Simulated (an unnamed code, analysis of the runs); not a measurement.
# A homologous series of junctions, from (CH2)2 chain with methyl sulfide ends, between Au (111) faces with adatoms, part 2 of 4

Wanted: G and thermopower along the series, and a fit against length.

unnamed code; DFT PBE, plane waves, PAW; relaxation of a junction, electrodes held but for their tips (the session's first sound run).

So far. Step 2 (Relaxing the junction, 90 atoms, molecule alkane C2 …): The largest force component on a free atom ends at 0.035 eV/Å, under the limit of 0.05. The apex atoms end 8.32 Å apart, and their nearest bridge atoms lie at 2.38 Å (Au–S) and 2.38 Å (Au–S).

**3. The open system, 90 atoms, molecule alkane C2, methyl sulfide ends, units 2**

This step: DFT PBE, plane waves, PAW; transmission of a junction between electrodes (unnamed code).

The cell is now read as a scatterer between two semi-infinite leads, named by two sites one period apart. The scattering states in its self-consistent potential are matched to the leads' states at each energy. A mesh across the current samples the surface zone of the faces.

File input.yaml:

```yaml
crystal:
  lattice:
    - [8.8246926292, 0.0, 0.0]
    - [4.4123463146, 7.6424079975, 0.0]
    - [0.0, 0.0, 29.5117226363]
  atoms:
    - { symbol: Au, position: [0.722222222, 0.722222222, 0.0] }
    - { symbol: Au, position: [0.722222222, 0.055555556, 0.0] }
    - { symbol: Au, position: [0.722222222, 0.388888889, 0.0] }
    - { symbol: Au, position: [0.055555556, 0.722222222, 0.0] }
    - { symbol: Au, position: [0.055555556, 0.055555556, 0.0] }
    - { symbol: Au, position: [0.055555556, 0.388888889, 0.0] }
    - { symbol: Au, position: [0.388888889, 0.722222222, 0.0] }
    - { symbol: Au, position: [0.388888889, 0.055555556, 0.0] }
    - { symbol: Au, position: [0.388888889, 0.388888889, 0.0] }
    - { symbol: Au, position: [0.833333333, 0.833333333, 0.081383833] }
    - { symbol: Au, position: [0.833333333, 0.166666667, 0.081383833] }
    - { symbol: Au, position: [0.833333333, 0.5, 0.081383833] }
    - { symbol: Au, position: [0.166666667, 0.833333333, 0.081383833] }
    - { symbol: Au, position: [0.166666667, 0.166666667, 0.081383833] }
    - { symbol: Au, position: [0.166666667, 0.5, 0.081383833] }
    - { symbol: Au, position: [0.5, 0.833333333, 0.081383833] }
    - { symbol: Au, position: [0.5, 0.166666667, 0.081383833] }
    - { symbol: Au, position: [0.5, 0.5, 0.081383833] }
    - { symbol: Au, position: [0.944444444, 0.944444444, 0.162767667] }
    - { symbol: Au, position: [0.944444444, 0.277777778, 0.162767667] }
    - { symbol: Au, position: [0.944444444, 0.611111111, 0.162767667] }
    - { symbol: Au, position: [0.277777778, 0.944444444, 0.162767667] }
    - { symbol: Au, position: [0.277777778, 0.277777778, 0.162767667] }
    - { symbol: Au, position: [0.277777778, 0.611111111, 0.162767667] }
    - { symbol: Au, position: [0.611111111, 0.944444444, 0.162767667] }
    - { symbol: Au, position: [0.611111111, 0.277777778, 0.162767667] }
    - { symbol: Au, position: [0.611111111, 0.611111111, 0.162767667] }
    - { symbol: Au, position: [0.055555556, 0.055555556, 0.2441515] }
    - { symbol: Au, position: [0.055555556, 0.388888889, 0.2441515] }
    - { symbol: Au, position: [0.055555556, 0.722222222, 0.2441515] }
    - { symbol: Au, position: [0.388888889, 0.055555556, 0.2441515] }
    - { symbol: Au, position: [0.388888889, 0.388888889, 0.2441515] }
    - { symbol: Au, position: [0.388888889, 0.722222222, 0.2441515] }
    - { symbol: Au, position: [0.722222222, 0.055555556, 0.2441515] }
    - { symbol: Au, position: [0.722222222, 0.388888889, 0.2441515] }
    - { symbol: Au, position: [0.722222222, 0.722222222, 0.2441515] }
    - { symbol: Au, position: [0.5132511499, 0.4904092865, 0.3183006301] }
    - { symbol: S, position: [0.3761989758, 0.5305406749, 0.3903428018] }
    - { symbol: C, position: [0.1911824704, 0.7521827585, 0.3874633279] }
    - { symbol: C, position: [0.5088203629, 0.551085681, 0.4352610842] }
    - { symbol: C, position: [0.4366156133, 0.5524790002, 0.4823135508] }
    - { symbol: S, position: [0.5919288706, 0.528148596, 0.5270427067] }
    - { symbol: C, position: [0.5634419794, 0.7468750974, 0.5288205275] }
    - { symbol: H, position: [0.1113624312, 0.7537491727, 0.3587765402] }
    - { symbol: H, position: [0.2353911831, 0.8461442176, 0.3809483114] }
    - { symbol: H, position: [0.1146560285, 0.7834552899, 0.4188164218] }
    - { symbol: H, position: [0.5191820201, 0.6678408281, 0.4284906009] }
    - { symbol: H, position: [0.6391498215, 0.4356496881, 0.4309889502] }
    - { symbol: H, position: [0.4182674876, 0.4391637644, 0.4867650195] }
    - { symbol: H, position: [0.3110515356, 0.6713392552, 0.489006924] }
    - { symbol: H, position: [0.6429708166, 0.7471615349, 0.5573422516] }
    - { symbol: H, position: [0.4262566271, 0.8448821194, 0.535066034] }
    - { symbol: H, position: [0.6110917671, 0.7736816219, 0.4972283536] }
    - { symbol: Au, position: [0.4949466714, 0.5003996963, 0.6003370165] }
    - { symbol: Au, position: [0.277777778, 0.277777778, 0.674464666] }
    - { symbol: Au, position: [0.277777778, 0.611111111, 0.674464666] }
    - { symbol: Au, position: [0.277777778, 0.944444444, 0.674464666] }
    - { symbol: Au, position: [0.611111111, 0.277777778, 0.674464666] }
    - { symbol: Au, position: [0.611111111, 0.611111111, 0.674464666] }
    - { symbol: Au, position: [0.611111111, 0.944444444, 0.674464666] }
    - { symbol: Au, position: [0.944444444, 0.277777778, 0.674464666] }
    - { symbol: Au, position: [0.944444444, 0.611111111, 0.674464666] }
    - { symbol: Au, position: [0.944444444, 0.944444444, 0.674464666] }
    - { symbol: Au, position: [0.388888889, 0.388888889, 0.7558485] }
    - { symbol: Au, position: [0.388888889, 0.722222222, 0.7558485] }
    - { symbol: Au, position: [0.388888889, 0.055555556, 0.7558485] }
    - { symbol: Au, position: [0.722222222, 0.388888889, 0.7558485] }
    - { symbol: Au, position: [0.722222222, 0.722222222, 0.7558485] }
    - { symbol: Au, position: [0.722222222, 0.055555556, 0.7558485] }
    - { symbol: Au, position: [0.055555556, 0.388888889, 0.7558485] }
    - { symbol: Au, position: [0.055555556, 0.722222222, 0.7558485] }
    - { symbol: Au, position: [0.055555556, 0.055555556, 0.7558485] }
    - { symbol: Au, position: [0.5, 0.5, 0.837232333] }
    - { symbol: Au, position: [0.5, 0.833333333, 0.837232333] }
    - { symbol: Au, position: [0.5, 0.166666667, 0.837232333] }
    - { symbol: Au, position: [0.833333333, 0.5, 0.837232333] }
    - { symbol: Au, position: [0.833333333, 0.833333333, 0.837232333] }
    - { symbol: Au, position: [0.833333333, 0.166666667, 0.837232333] }
    - { symbol: Au, position: [0.166666667, 0.5, 0.837232333] }
    - { symbol: Au, position: [0.166666667, 0.833333333, 0.837232333] }
    - { symbol: Au, position: [0.166666667, 0.166666667, 0.837232333] }
    - { symbol: Au, position: [0.611111111, 0.611111111, 0.918616167] }
    - { symbol: Au, position: [0.611111111, 0.944444444, 0.918616167] }
    - { symbol: Au, position: [0.611111111, 0.277777778, 0.918616167] }
    - { symbol: Au, position: [0.944444444, 0.611111111, 0.918616167] }
    - { symbol: Au, position: [0.944444444, 0.944444444, 0.918616167] }
    - { symbol: Au, position: [0.944444444, 0.277777778, 0.918616167] }
    - { symbol: Au, position: [0.277777778, 0.611111111, 0.918616167] }
    - { symbol: Au, position: [0.277777778, 0.944444444, 0.918616167] }
    - { symbol: Au, position: [0.277777778, 0.277777778, 0.918616167] }
kpoints:
  mp_grid: { grid: [4, 4, 1] }
scf:
  occupations: { method: fermi_dirac, width: 0.1 }
hamiltonian:
  xc: pbe
output:
  transmission: { leads: [[81, 0]], e_range: [-0.7, 0.7], de: 0.035, kmesh: [4, 4] }
  dos: { projected: true, e_range: [-5, 4] }
  write_potential: true
  write_density: true
  volumetric_format: npy
```

On the command line:

```
$ dft run input.yaml --threads 16 --pin off --max-ram 61440MiB --backend cuda --events-out ev --progress --plain --runs-dir out --max-vram 78GiB
```

Numbers of over 12 decimals in the logs are rounded to 6 here.

The log of the run:

```text
[...]
Crystal: 90 atoms, lattice volume = 1990.327 Å³
Basis set: ecut = 420 eV, 38973 PW (Γ)
Bands: 867, of which v1, the nominal top of the filled ones, is band 722 counted from 1 (721 counted from 0)
Symmetry: 1 space group operations
[...]
k-points: 10 of 16 (time reversal used)
[...]
SCF iter   1: F=—  HF=-976013.387008 eV  |F-HF|=—  |Δ(HF+E_count)|=         —  Δρ=3.78e-3  dr2=9.61e0  ethr=1.77e-3  ⟨swp⟩=6.0  Hψ=32995  notcnv=0  defer=263
[...]
SCF iter   9: F=-976013.078816 eV  HF=-976013.078816 eV  |F-HF|=2.31e-8  |Δ(HF+E_count)|=   3.56e-8  Δρ=1.02e-6  dr2=3.69e-8  ethr=6.93e-12  ⟨swp⟩=12.2  Hψ=37456  notcnv=0
SCF 1 converged in 9 iterations: F = -976013.078816 eV  dr2 = 3.69e-8
[...]
transmission: 46 of 460 steps passed
transmission: 102 of 460 steps passed
[...]
transmission: 414 of 460 steps passed
[...]
SCF converged after 9 iterations
[...]
--- Transmission ---
  basis      : 595 plane waves across, 46 finite elements along
  points     : 10, standing for a mesh of 4 x 4
  on the GPU : 10 of these points
  filling    : by the input's occupations and mesh, since the crystals that have channels conduct as metals do. If one of these is a semiconductor, that mesh has misplaced its level
  energies   : 41 from -0.700000 to 0.700000 eV about the Fermi level, 0.035000 eV apart; the leads are filled to 0.000000 eV, and channels, transmission and decay are at 0.000000 eV
  crystal 0  : Au9, at the sites [81, 0], period 2.4018 Å, over 19.21 Å; its Hamiltonian steps by up to 24.9 meV
    offset         : up to 0.0000 Å between an atom of the period and one for which it stands
    filled         : 0.4 meV under the level at which it is neutral
    channels       : 7.687500e0 a spin
    conductance    : 8.8242e14 S/m² at 300 K; may be off by some 0.0 % by where its bands' edges are placed, 11.5 % from the k-mesh, 0.0 % from the distance to neutral
  junction   : crystal 0 to crystal 0, -0.50 to 26.61 Å
    transmission   : 2.004206e-2 a spin
    conductance    : 2.3166e12 S/m² at 300 K (1.8385e12 on every other point, 2.3033e12 on every other energy)
    error estimate : 0.6 % from the energy spacing and 16.6 % from band edges of the leads and from resonances (wavevectors taken as independent; lower de), 46.6 % from the k-mesh, 5.4 % from the steps of its leads' Hamiltonians or their offsets (lay more layers), 0.0 % from the distance to neutral
    resistance     : 4.3054e-1 Ω µm² beyond half of each lead's own
```

Wall time 3.6 min (1 × NVIDIA GB200 with 16 threads of Arm Neoverse V2, shared host); peak memory 18 GiB; 28 min of CPU time.

Numbers from this step:

```yaml
energy_at_zero_smearing: -976012.6035 eV
transmission_at_the_energy_nearest_the_fermi_level_one_spin: 0.02004
step_of_the_lead_s_hamiltonian: 24.9 meV
conductance_of_the_junction: 0.02016 G₀
conductance_of_the_bulk_lead_a_3x3_cell_mean_over_the_mesh: 7.681 G₀
channels_of_the_bulk_lead_one_spin_mean_over_the_mesh: 7.688
```

Table of transmission, one spin by energy, zero at the Fermi level:

energy (eV), transmission, one spin and a bar from the least value:
```
   -0.700     0.0140 
   -0.665     0.0146 #
   -0.595     0.0166 ###
   -0.560     0.0187 ######
   -0.490     0.0245 ##############
   -0.455     0.0232 ############
   -0.420     0.0193 #######
   -0.350     0.0161 ###
   -0.315     0.0163 ###
   -0.280     0.0166 ###
   -0.210     0.0174 ####
   -0.175     0.0178 #####
   -0.105     0.0186 ######
   -0.070     0.0190 ######
   -0.035     0.0195 #######
    0.000     0.0200 ########
    0.035     0.0207 #########
    0.070     0.0217 ##########
    0.105     0.0226 ###########
    0.175     0.0270 #################
    0.210     0.0371 ##############################
    0.245     0.0373 ##############################
    0.280     0.0205 ########
    0.315     0.0157 ##
    0.350     0.0144 #
    0.420     0.0140 
    0.455     0.0142 
    0.490     0.0144 #
    0.560     0.0151 #
    0.595     0.0155 ##
    0.665     0.0165 ###
    0.700     0.0171 ####
```

The open channels of the lead, one spin by energy, zero at the Fermi level:

| energy (eV) | open channels of the lead, one spin |
| --- | --- |
| -0.700 | 5.69 |
| -0.665 | 5.81 |
| -0.630 | 5.81 |
| -0.595 | 5.81 |
| -0.560 | 5.81 |
| -0.525 | 5.81 |
| -0.490 | 5.81 |
| -0.420 | 6.56 |
| -0.385 | 6.56 |
| -0.350 | 6.56 |
| -0.315 | 7.31 |
| -0.280 | 7.69 |
| -0.245 | 7.69 |
| -0.210 | 7.69 |
| -0.175 | 7.69 |
| -0.140 | 7.69 |
| -0.105 | 7.69 |
| -0.070 | 7.69 |
| -0.035 | 7.69 |
| 0.000 | 7.69 |
| 0.035 | 7.69 |
| 0.070 | 7.69 |
| 0.105 | 7.69 |
| 0.140 | 7.69 |
| 0.175 | 7.69 |
| 0.210 | 7.69 |
| 0.245 | 7.31 |
| 0.280 | 7.31 |
| 0.315 | 7.31 |
| 0.350 | 7.31 |
| 0.385 | 7.31 |
| 0.420 | 7.31 |
| 0.490 | 7.31 |
| 0.525 | 7.31 |
| 0.560 | 7.31 |
| 0.595 | 7.31 |
| 0.630 | 7.31 |
| 0.665 | 7.31 |
| 0.700 | 7.31 |

The planar mean of the electrostatic potential energy, less the Fermi level oscillates, so the rows of the table below give means over windows of 1 Å about each position, cut where the curve ends. Its maxima inside the range that stand out by 2 % of the span (Å: eV): 1.2: 0.916, 3.7: 0.791, 5.9: 0.731, 8.7: 2.97, 10.2: 3.03, 12.2: 1.55, 13.4: 2.39, 14.8: 1.45, 16.8: 3.18, 18.4: 2.99, 21.1: 0.969, 23.5: 0.899, 26.0: 0.850, 28.2: 0.589. Its minima: 2.5: -16.0, 4.7: -16.1, 7.2: -16.0, 9.6: 2.24, 11.4: 0.326, 12.7: 0.860, 14.3: 0.854, 15.6: 0.258, 17.6: 2.25, 19.8: -15.6, 22.3: -16.2, 24.6: -16.1, 27.2: -16.2.

Planar mean of the electrostatic potential energy, less the Fermi level against z; means over each step:

z (Å), planar mean of the electrostatic potential energy, less the Fermi level (eV) and a bar from the least value:
```
        0      -13.8 
        1       -2.7 ####################
        2      -10.8 #####
        3       -7.8 ###########
        4       -4.9 ################
        5      -13.1 #
        6       -1.7 ######################
        7      -12.8 ##
        8       -4.1 ##################
        9        2.6 ##############################
       10        2.7 ##############################
       11        1.6 ############################
       12        1.1 ###########################
       13        1.5 ############################
       14        1.6 ############################
       15        1.1 ###########################
       16        1.4 ############################
       17        2.8 ##############################
       18        2.5 ##############################
       19       -2.6 ####################
       20      -13.5 #
       21       -1.9 #####################
       22      -12.0 ###
       23       -6.4 #############
       24       -6.3 ##############
       25      -12.2 ###
       26       -1.8 ######################
       27      -13.6 
       28       -3.7 ##################
       29       -8.2 ##########
```

By hand: the program gives 2.3166 × 10^12 S/m² over the cell's cross-section of 67.44 Å² = 6.744 × 10^-19 m², so one cell conducts 1.562 × 10^-6 S. Divided by G0 = 2e²/h = 7.748 × 10^-5 S this is 0.0202 G0, a resistance of 640 kΩ.

The conductance is 0.0202 G₀. The value hangs on where a semilocal functional puts the molecule's levels, which is known only roughly. The lead's Hamiltonian steps by 24.9 meV, which the program lets pass, though it counts in the error estimate. The largest term of the program's error estimate is 47 %, from the k-mesh.

**4. Landauer integrals, 90 atoms**

This step: Landauer integrals over the computed T(E), interpolated linearly between its energies (analysis of the runs above).

Conductance and thermopower are moments of T(E) over the thermal window; sliding the window along E stands for a gate that leaves T(E) rigid.

This step gave:

| Item | Value |
| --- | --- |
| conductance at 300 K, interpolated from T(E) | 0.02019 G₀ |
| thermopower at 300 K | -7.332 μV/K |
| Lorenz number over L0 | 1.022 |

T(E) held rigid; rough near sharp steps of T(E). Conductance at 300 K against shift of the leads' level:

| shift of the leads' level (eV) | conductance at 300 K (G₀) |
| --- | --- |
| -0.350 | 0.0169 |
| -0.300 | 0.0166 |
| -0.250 | 0.0170 |
| -0.200 | 0.0175 |
| -0.150 | 0.0181 |
| -0.100 | 0.0187 |
| -0.050 | 0.0193 |
| 0.000 | 0.0202 |
| 0.050 | 0.0214 |
| 0.100 | 0.0231 |
| 0.150 | 0.0264 |
| 0.200 | 0.0307 |
| 0.250 | 0.0289 |
| 0.300 | 0.0208 |
| 0.350 | 0.0159 |

T(E) held rigid; rough near sharp steps of T(E). Table of thermopower at 300 K by shift of the leads' level:

| shift of the leads' level (eV) | thermopower at 300 K (μV/K) |
| --- | --- |
| -0.350 | 8.32 |
| -0.300 | -0.305 |
| -0.250 | -3.63 |
| -0.200 | -4.52 |
| -0.150 | -4.71 |
| -0.100 | -5.01 |
| -0.050 | -5.78 |
| 0.000 | -7.33 |
| 0.050 | -10.1 |
| 0.100 | -15.2 |
| 0.150 | -20.7 |
| 0.200 | -8.43 |
| 0.250 | 27.6 |
| 0.300 | 46.3 |
| 0.350 | 27.5 |

The two levels move by half the bias each and T(E) is held rigid. Table of current from the zero-bias T(E) by bias:

| bias (V) | current from the zero-bias T(E) (μA) |
| --- | --- |
| 0.000 | 0 |
| 0.100 | 0.157 |
| 0.200 | 0.316 |
| 0.300 | 0.483 |
| 0.400 | 0.663 |
| 0.500 | 0.848 |
| 0.600 | 1.01 |
| 0.700 | 1.14 |
| 0.800 | 1.27 |

By hand, Mott's formula: S = −(π²k²T/3e) d ln T/dE, and π²k²T/3e = 7.33 μV/K × eV at 300 K. The computed T is 0.0190 at -0.070 eV and 0.0217 at +0.070 eV, so d ln T/dE ≈ 0.945 per eV and S ≈ -6.93 μV/K, against -7.33 from the integrals.

The thermopower is -7.33 μV/K. The Lorenz ratio is 1.02, where the Wiedemann-Franz law gives 1. These values rest on a semilocal level alignment and on the mesh across the current. Moving the level by up to 0.1 eV either way gives -15 to -5.0 μV/K.

(Continued in part 3 of 4.)

[Logs are printed without paths, hosts, clocks, repeated set-up lines and the standing remarks that a program may print on its own settings, such as how far it seeks lower states.]

[Hosts, paths, dates, database ids (printed as entryN), source tags and the programs' standing remarks are cut or masked in the printed files.]
